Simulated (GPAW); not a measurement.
**Screening of a field by 1T-TaSe2 monolayer**

How does 1T-TaSe2 monolayer screen a perpendicular field?

Program: GPAW 26.7.0. Level of theory: GPAW, PAW setups; layer in a repeated cell with vacuum, relaxation of atoms and in-plane cell, in the first sound run; inputs show where later runs differ. Results are calculated unless marked as measured.

## Step 1: Set-up

The cell holds 3 atoms: 2 Se and 1 Ta. Cell: a = 3.470 Å, b = 3.470 Å, c = 19.768 Å, α = 90.0°, β = 90.0°, γ = 120.0°. Vacuum lies along c.

## Step 2: Relaxation

Forces are removed first; all later runs use this geometry.

run.py reads:

```python
import json
import numpy as np
from ase import Atoms
from ase.filters import FrechetCellFilter
from ase.optimize import BFGS
from gpaw import GPAW, PW

slab = Atoms(
    ['Se', 'Ta', 'Se'],
    positions=[
        [1.73500, 1.00170, 8.00000],
        [0.00000, 0.00000, 9.88384],
        [-0.00000, 2.00341, 11.76769]],
    cell=[[3.47, 0.0, 0.0], [-1.735, 3.00511, 0.0], [0.0, 0.0, 19.7677]],
    pbc=[True, True, True])

slab.calc = GPAW(mode=PW(600), xc='PBE', kpts={'size': (9, 9, 1), 'gamma': True},
                 occupations={'name': 'fermi-dirac', 'width': 0.05}, nbands='160%',
                 convergence={'density': 1e-05}, maxiter=200,
                 symmetry={'tolerance': 1e-3}, txt='slab.txt')
result = {}
# The in-plane cell is free; stress needs a cell that repeats along all three vectors
path = []
opt = BFGS(FrechetCellFilter(slab, mask=[1, 1, 0, 0, 0, 1]), maxstep=0.2)
opt.attach(lambda: path.append((slab.get_potential_energy(), slab.positions.tolist(), slab.get_forces().tolist())))
result['relaxed'] = bool(opt.run(fmax=0.02, steps=45))
result['path'] = path
result['cell'] = slab.cell.tolist()
print('in-plane lattice', slab.cell.cellpar().round(4)[[0, 1, 5]])
energy = slab.get_potential_energy()
fermi = slab.calc.get_fermi_level()
v = slab.calc.get_electrostatic_potential().mean((0, 1)) - fermi
n = slab.calc.get_pseudo_density().mean((0, 1))
L = slab.cell[2, 2]
z = np.arange(len(v)) * L / len(v)
low, high = slab.positions[:, 2].min(), slab.positions[:, 2].max()
below, above = np.interp([low - 5.8, high + 5.8], z, v)
slopes = [np.interp(x, z, np.gradient(v, z)) for x in (low - 5.8, high + 5.8)]
eps = np.array([[slab.calc.get_eigenvalues(k, s) for k in range(len(slab.calc.get_ibz_k_points()))]
                for s in range(slab.calc.get_number_of_spins())]) - fermi
top, bottom = eps[eps < 0].max(), eps[eps > 0].min()
dipole = slab.get_dipole_moment()[2]
print(f'energy {energy:.4f} eV, Fermi level {fermi:.4f} eV, dipole {dipole:.5f} e A')
print(f'potential 5.8 A off the faces, from the Fermi level: lower {below:.4f} eV, upper {above:.4f} eV')
print(f'slope of the potential there: lower {slopes[0]:.5f}, upper {slopes[1]:.5f} eV/A')
print(f'nearest levels on the mesh: {top:.4f} and {bottom:.4f} eV')
print('magnetic moment', round(slab.get_magnetic_moment(), 3))
result.update(energy=energy, fermi=fermi, dipole=dipole, below=below, above=above, slopes=slopes, edges=[top, bottom],
              z=z.tolist(), v=v.tolist(), n=n.tolist(), positions=slab.positions.tolist(),
              forces=slab.get_forces(apply_constraint=False).tolist(), moments=slab.get_magnetic_moments().tolist())
json.dump(result, open('result.json', 'w'))
```

The run is started by

```bash
$ OMP_NUM_THREADS=1 OPENBLAS_NUM_THREADS=1 python run.py
```

Output:

```text
Step          Energy          fmax
BFGS:    0      -18.699870        2.269803
BFGS:    1      -18.860457        1.943450
BFGS:    2      -19.140507        0.972672
BFGS:    3      -19.181505        0.367852
BFGS:    4      -19.189037        0.380961
BFGS:    5      -19.222974        0.261053
BFGS:    6      -19.229809        0.099740
BFGS:    7      -19.230793        0.017376
in-plane lattice [  3.504   3.504 120.   ]
energy -19.2212 eV, Fermi level -0.7719 eV, dipole -0.00001 e A
potential 5.8 A off the faces, from the Fermi level: lower 4.7311 eV, upper 4.7317 eV
slope of the potential there: lower -0.00014, upper -0.00011 eV/A
nearest levels on the mesh: -0.0913 and 0.0260 eV
magnetic moment 0.0
```

Elapsed: 2.9 min, on 1 thread of Arm Neoverse V2, shared host; peak memory 0.32 GiB.

Numbers from this step:

```
dipole along the normal                    : -1.43e-5 e·Å
levels nearest the Fermi level on the mesh : -0.09129, 0.02603 eV from the Fermi level
```

The electrostatic potential energy of an electron (without an applied field's), less the Fermi level, planar mean by z:

z (Å), electrostatic potential energy of an electron (without an applied field's), less the Fermi level, planar mean (eV) and a bar from the least value:
```
      0.0        4.7 ##############################
      0.5        4.7 ##############################
      1.0        4.7 ##############################
      1.5        4.7 ##############################
      2.0        4.7 ##############################
      2.5        4.7 ##############################
      3.0        4.7 ##############################
      3.5        4.7 ##############################
      4.0        4.7 ##############################
      4.5        4.7 ##############################
      5.0        4.7 ##############################
      5.5        4.7 ##############################
      6.0        4.7 ##############################
      6.5        4.5 ##############################
      7.0        3.6 ############################
      7.5       -0.5 #######################
      8.0      -13.5 ######
      8.5      -13.4 #######
      9.0       -5.6 #################
      9.5      -13.3 #######
     10.0      -18.5 
     10.5       -8.2 #############
     11.0       -7.2 ###############
     11.5      -17.8 #
     12.0       -6.2 ################
     12.5        2.1 ###########################
     13.0        4.2 #############################
     13.5        4.6 ##############################
     14.0        4.7 ##############################
     14.5        4.7 ##############################
     15.0        4.7 ##############################
     15.5        4.7 ##############################
     16.0        4.7 ##############################
     16.5        4.7 ##############################
     17.0        4.7 ##############################
     17.5        4.7 ##############################
     18.0        4.7 ##############################
     18.5        4.7 ##############################
     19.0        4.7 ##############################
     19.5        4.7 ##############################
```

Pseudo valence density, planar mean against z:

z (Å), pseudo valence density, planar mean (e/Å³) and a bar:
```
      4.5       0.00 
      5.0       0.00 
      5.5       0.00 
      6.0       0.00 
      6.5       0.01 
      7.0       0.06 ##
      7.5       0.22 #######
      8.0       0.30 #########
      8.5       0.37 ###########
      9.0       0.40 ############
      9.5       0.70 ####################
     10.0       1.02 ##############################
     10.5       0.47 ##############
     11.0       0.42 ############
     11.5       0.22 #######
     12.0       0.34 ##########
     12.5       0.13 ####
     13.0       0.03 #
     13.5       0.01 
     14.0       0.00 
     14.5       0.00 
     15.0       0.00
```

The relaxation lowered the energy of the cell by 0.532 eV (energies extrapolated to zero smearing; the optimiser's log prints free energies). The largest force left on a free atom is 0.017 eV/Å.

## Step 3: Plane waves, PBE

The work function is the vacuum plateau of the electrostatic potential less the Fermi level; a dipole layer lets the two faces have plateaus of their own.

This step: GPAW, PAW setups; slab in vacuum (GPAW 26.7.0).

The cell differs from the one that the last finished run ended in (c 19.768 → 19.305 Å).

run.py: that of step 2 with these lines changed.

```diff
@@ -3,4 +3,2 @@
 from ase import Atoms
-from ase.filters import FrechetCellFilter
-from ase.optimize import BFGS
 from gpaw import GPAW, PW
@@ -10,21 +8,14 @@
     positions=[
-        [1.73500, 1.00170, 8.00000],
-        [0.00000, 0.00000, 9.88384],
-        [-0.00000, 2.00341, 11.76769]],
-    cell=[[3.47, 0.0, 0.0], [-1.735, 3.00511, 0.0], [0.0, 0.0, 19.7677]],
-    pbc=[True, True, True])
+        [1.75202, 1.01153, 8.00000],
+        [0.00000, -0.00000, 9.65242],
+        [-0.00000, 2.02306, 11.30485]],
+    cell=[[3.50404, -0.0, 0.0], [-1.75202, 3.03459, 0.0], [0.0, 0.0, 19.3049]],
+    pbc=[True, True, False])
 
-slab.calc = GPAW(mode=PW(600), xc='PBE', kpts={'size': (9, 9, 1), 'gamma': True},
+slab.calc = GPAW(mode=PW(400), xc='PBE', kpts={'size': (9, 9, 1), 'gamma': True},
                  occupations={'name': 'fermi-dirac', 'width': 0.05}, nbands='160%',
                  convergence={'density': 1e-05}, maxiter=200,
+                 poissonsolver={'dipolelayer': 'xy'},
                  symmetry={'tolerance': 1e-3}, txt='slab.txt')
 result = {}
-# The in-plane cell is free; stress needs a cell that repeats along all three vectors
-path = []
-opt = BFGS(FrechetCellFilter(slab, mask=[1, 1, 0, 0, 0, 1]), maxstep=0.2)
-opt.attach(lambda: path.append((slab.get_potential_energy(), slab.positions.tolist(), slab.get_forces().tolist())))
-result['relaxed'] = bool(opt.run(fmax=0.02, steps=45))
-result['path'] = path
-result['cell'] = slab.cell.tolist()
-print('in-plane lattice', slab.cell.cellpar().round(4)[[0, 1, 5]])
 energy = slab.get_potential_energy()
```

Output:

```text
energy -19.1936 eV, Fermi level -0.6779 eV, dipole -0.00046 e A
potential 5.8 A off the faces, from the Fermi level: lower 4.7276 eV, upper 4.7376 eV
slope of the potential there: lower -0.00001, upper 0.00001 eV/A
nearest levels on the mesh: -0.0916 and 0.0261 eV
magnetic moment 0.0
```

Run time: 19 s. Hardware: 1 thread; peak memory 0.19 GiB.

This step gave:

| Property | Result |
| --- | --- |
| dipole along the normal | -4.56e-4 e·Å |
| levels nearest the Fermi level on the mesh | -0.09163, 0.02605 eV from the Fermi level |
| upper work function | 4.738 eV |
| lower work function | 4.728 eV |

The electrostatic potential energy of an electron (without an applied field's), less the Fermi level, planar mean by z:

| z (Å) | electrostatic potential energy of an electron (without an applied field's), less the Fermi level, planar mean (eV) |
| --- | --- |
| 0 | 4.73 |
| 1 | 4.73 |
| 2 | 4.73 |
| 3 | 4.73 |
| 4 | 4.73 |
| 5 | 4.72 |
| 6 | 4.61 |
| 7 | 2.36 |
| 8 | -17.8 |
| 9 | -7.64 |
| 10 | -14.2 |
| 11 | -12.4 |
| 12 | -1.05 |
| 13 | 4.45 |
| 14 | 4.72 |
| 15 | 4.74 |
| 16 | 4.74 |
| 17 | 4.74 |
| 18 | 4.74 |
| 19 | 4.74 |

The pseudo valence density, planar mean oscillates, so the rows of the table below give means over windows of 1 Å about each position, cut where the curve ends. Its maxima inside the range that stand out by 2 % of the span (Å: e/Å³): 7.5: 0.329, 9.7: 1.10, 11.8: 0.329. Its minima: 7.9: 0.208, 11.4: 0.208.

Table of pseudo valence density, planar mean by z; means over each step:

z (Å), pseudo valence density, planar mean (e/Å³) and a bar:
```
        4       0.00 
        5       0.00 
        6       0.01 
        7       0.14 ######
        8       0.31 #############
        9       0.56 #######################
       10       0.74 ##############################
       11       0.34 ##############
       12       0.22 #########
       13       0.02 #
       14       0.00 
       15       0.00
```

The potential is flat to 1.4e-5 eV/Å where it is read, so the vacuum is wide enough.

## Step 4: Field on

A uniform field along the normal polarises the slab; the atoms stay fixed, so this is the electronic response alone.

run.py: that of step 3 with these lines changed.

```diff
@@ -4,2 +4,3 @@
 from gpaw import GPAW, PW
+from gpaw.external import ConstantElectricField
 
@@ -18,2 +19,3 @@
                  poissonsolver={'dipolelayer': 'xy'},
+                 external=ConstantElectricField(-0.2, [0, 0, 1]),
                  symmetry={'tolerance': 1e-3}, txt='slab.txt')
```

Output:

```text
energy -19.2001 eV, Fermi level -0.6797 eV, dipole -0.06431 e A
potential 5.8 A off the faces, from the Fermi level: lower 4.1881 eV, upper 5.2825 eV
slope of the potential there: lower -0.00001, upper 0.00002 eV/A
nearest levels on the mesh: -0.0917 and 0.0260 eV
magnetic moment 0.0
```

The job ended after 78 s (1 thread; peak memory 0.25 GiB).

Numbers from this step:

| Quantity | Value |
| --- | --- |
| dipole along the normal | -0.06431 e·Å |
| levels nearest the Fermi level on the mesh | -0.09166, 0.02603 eV from the Fermi level |
| potential below the slab, the applied field's own ramp left out | 4.188 eV from the Fermi level |
| potential above the slab, the applied field's own ramp left out | 5.283 eV from the Fermi level |

The electrostatic potential energy of an electron (without an applied field's), less the Fermi level, planar mean by z:

| z (Å) | electrostatic potential energy of an electron (without an applied field's), less the Fermi level, planar mean (eV) |
| --- | --- |
| 0.0 | 4.74 |
| 0.5 | 4.19 |
| 1.0 | 4.19 |
| 1.5 | 4.19 |
| 2.0 | 4.19 |
| 2.5 | 4.19 |
| 3.0 | 4.19 |
| 3.5 | 4.19 |
| 4.0 | 4.19 |
| 4.5 | 4.19 |
| 5.0 | 4.18 |
| 5.5 | 4.17 |
| 6.0 | 4.08 |
| 6.5 | 3.70 |
| 7.0 | 1.89 |
| 7.5 | -5.59 |
| 8.0 | -18.1 |
| 8.5 | -8.08 |
| 9.0 | -7.76 |
| 9.5 | -18.0 |
| 10.0 | -14.1 |
| 10.5 | -5.52 |
| 11.0 | -12.2 |
| 11.5 | -14.2 |
| 12.0 | -0.618 |
| 12.5 | 3.92 |
| 13.0 | 4.98 |
| 13.5 | 5.21 |
| 14.0 | 5.27 |
| 14.5 | 5.28 |
| 15.0 | 5.28 |
| 15.5 | 5.28 |
| 16.0 | 5.28 |
| 16.5 | 5.28 |
| 17.0 | 5.28 |
| 17.5 | 5.28 |
| 18.0 | 5.28 |
| 18.5 | 5.28 |
| 19.0 | 5.17 |

The dipole is now -0.0643 e Å, against -4.6e-4 in the run without a field.

## Step 5: In a field

run.py: that of step 4 with these lines changed.

```diff
@@ -19,3 +19,3 @@
                  poissonsolver={'dipolelayer': 'xy'},
-                 external=ConstantElectricField(-0.2, [0, 0, 1]),
+                 external=ConstantElectricField(-0.1, [0, 0, 1]),
                  symmetry={'tolerance': 1e-3}, txt='slab.txt')
```

Output:

```text
energy -19.1952 eV, Fermi level -0.6783 eV, dipole -0.03215 e A
potential 5.8 A off the faces, from the Fermi level: lower 4.4597 eV, upper 5.0068 eV
slope of the potential there: lower -0.00001, upper 0.00002 eV/A
nearest levels on the mesh: -0.0916 and 0.0260 eV
magnetic moment 0.0
```

Elapsed: 76 s, on 1 thread; peak memory 0.25 GiB.

This step gave:

```
dipole along the normal                                         : -0.03215 e·Å
levels nearest the Fermi level on the mesh                      : -0.09164, 0.02605 eV from the Fermi level
potential below the slab, the applied field's own ramp left out : 4.460 eV from the Fermi level
potential above the slab, the applied field's own ramp left out : 5.007 eV from the Fermi level
```

Table of electrostatic potential energy of an electron (without an applied field's), less the Fermi level, planar mean by z:

| z (Å) | electrostatic potential energy of an electron (without an applied field's), less the Fermi level, planar mean (eV) |
| --- | --- |
| 0.0 | 4.73 |
| 0.5 | 4.46 |
| 1.0 | 4.46 |
| 1.5 | 4.46 |
| 2.0 | 4.46 |
| 2.5 | 4.46 |
| 3.0 | 4.46 |
| 3.5 | 4.46 |
| 4.0 | 4.46 |
| 4.5 | 4.46 |
| 5.0 | 4.45 |
| 5.5 | 4.44 |
| 6.0 | 4.35 |
| 6.5 | 3.96 |
| 7.0 | 2.13 |
| 7.5 | -5.39 |
| 8.0 | -17.9 |
| 8.5 | -7.97 |
| 9.0 | -7.70 |
| 9.5 | -18.0 |
| 10.0 | -14.1 |
| 10.5 | -5.60 |
| 11.0 | -12.3 |
| 11.5 | -14.4 |
| 12.0 | -0.838 |
| 12.5 | 3.67 |
| 13.0 | 4.71 |
| 13.5 | 4.94 |
| 14.0 | 4.99 |
| 14.5 | 5.00 |
| 15.0 | 5.01 |
| 15.5 | 5.01 |
| 16.0 | 5.01 |
| 16.5 | 5.01 |
| 17.0 | 5.01 |
| 17.5 | 5.01 |
| 18.0 | 5.01 |
| 18.5 | 5.01 |
| 19.0 | 4.95 |

The dipole is now -0.0322 e Å, against -4.6e-4 in the run without a field.

## Step 6: In a field

run.py: that of step 5 with these lines changed.

```diff
@@ -19,3 +19,3 @@
                  poissonsolver={'dipolelayer': 'xy'},
-                 external=ConstantElectricField(-0.1, [0, 0, 1]),
+                 external=ConstantElectricField(-0.05, [0, 0, 1]),
                  symmetry={'tolerance': 1e-3}, txt='slab.txt')
```

Output:

```text
energy -19.1940 eV, Fermi level -0.6780 eV, dipole -0.01608 e A
potential 5.8 A off the faces, from the Fermi level: lower 4.5960 eV, upper 4.8695 eV
slope of the potential there: lower -0.00001, upper 0.00002 eV/A
nearest levels on the mesh: -0.0916 and 0.0261 eV
magnetic moment 0.0
```

Run time: 76 s. Hardware: 1 thread; peak memory 0.25 GiB.

## Step 7: In a field

run.py: that of step 6 with these lines changed.

```diff
@@ -19,3 +19,3 @@
                  poissonsolver={'dipolelayer': 'xy'},
-                 external=ConstantElectricField(-0.05, [0, 0, 1]),
+                 external=ConstantElectricField(0.05, [0, 0, 1]),
                  symmetry={'tolerance': 1e-3}, txt='slab.txt')
```

Output:

```text
energy -19.1940 eV, Fermi level -0.6780 eV, dipole 0.01607 e A
potential 5.8 A off the faces, from the Fermi level: lower 4.8695 eV, upper 4.5960 eV
slope of the potential there: lower -0.00002, upper 0.00001 eV/A
nearest levels on the mesh: -0.0916 and 0.0261 eV
magnetic moment 0.0
```

Run time: 75 s. Hardware: 1 thread; peak memory 0.25 GiB.

## Step 8: In a field

run.py: that of step 7 with these lines changed.

```diff
@@ -19,3 +19,3 @@
                  poissonsolver={'dipolelayer': 'xy'},
-                 external=ConstantElectricField(0.05, [0, 0, 1]),
+                 external=ConstantElectricField(0.1, [0, 0, 1]),
                  symmetry={'tolerance': 1e-3}, txt='slab.txt')
```

Output:

```text
energy -19.1952 eV, Fermi level -0.6783 eV, dipole 0.03215 e A
potential 5.8 A off the faces, from the Fermi level: lower 5.0068 eV, upper 4.4597 eV
slope of the potential there: lower -0.00002, upper 0.00001 eV/A
nearest levels on the mesh: -0.0916 and 0.0260 eV
magnetic moment 0.0
```

It took 75 s on 1 thread; peak memory 0.25 GiB.

Table of electrostatic potential energy of an electron (without an applied field's), less the Fermi level, planar mean by z:

| z (Å) | electrostatic potential energy of an electron (without an applied field's), less the Fermi level, planar mean (eV) |
| --- | --- |
| 0.0 | 4.73 |
| 0.5 | 5.01 |
| 1.0 | 5.01 |
| 1.5 | 5.01 |
| 2.0 | 5.01 |
| 2.5 | 5.01 |
| 3.0 | 5.01 |
| 3.5 | 5.01 |
| 4.0 | 5.01 |
| 4.5 | 5.01 |
| 5.0 | 5.00 |
| 5.5 | 4.98 |
| 6.0 | 4.89 |
| 6.5 | 4.47 |
| 7.0 | 2.60 |
| 7.5 | -4.98 |
| 8.0 | -17.6 |
| 8.5 | -7.74 |
| 9.0 | -7.57 |
| 9.5 | -18.0 |
| 10.0 | -14.2 |
| 10.5 | -5.76 |
| 11.0 | -12.6 |
| 11.5 | -14.7 |
| 12.0 | -1.28 |
| 12.5 | 3.17 |
| 13.0 | 4.18 |
| 13.5 | 4.40 |
| 14.0 | 4.45 |
| 14.5 | 4.46 |
| 15.0 | 4.46 |
| 15.5 | 4.46 |
| 16.0 | 4.46 |
| 16.5 | 4.46 |
| 17.0 | 4.46 |
| 17.5 | 4.46 |
| 18.0 | 4.46 |
| 18.5 | 4.46 |
| 19.0 | 4.52 |

The dipole is now 0.0322 e Å, against -4.6e-4 in the run without a field.

[end of part 1 of 2]

[Logs are printed without paths, hosts, clocks, repeated set-up lines and the standing remarks that a program may print on its own settings, such as how far it seeks lower states.]

[Hosts, paths, dates, database ids (printed as entryN), source tags and the programs' standing remarks are cut or masked in the printed files.]
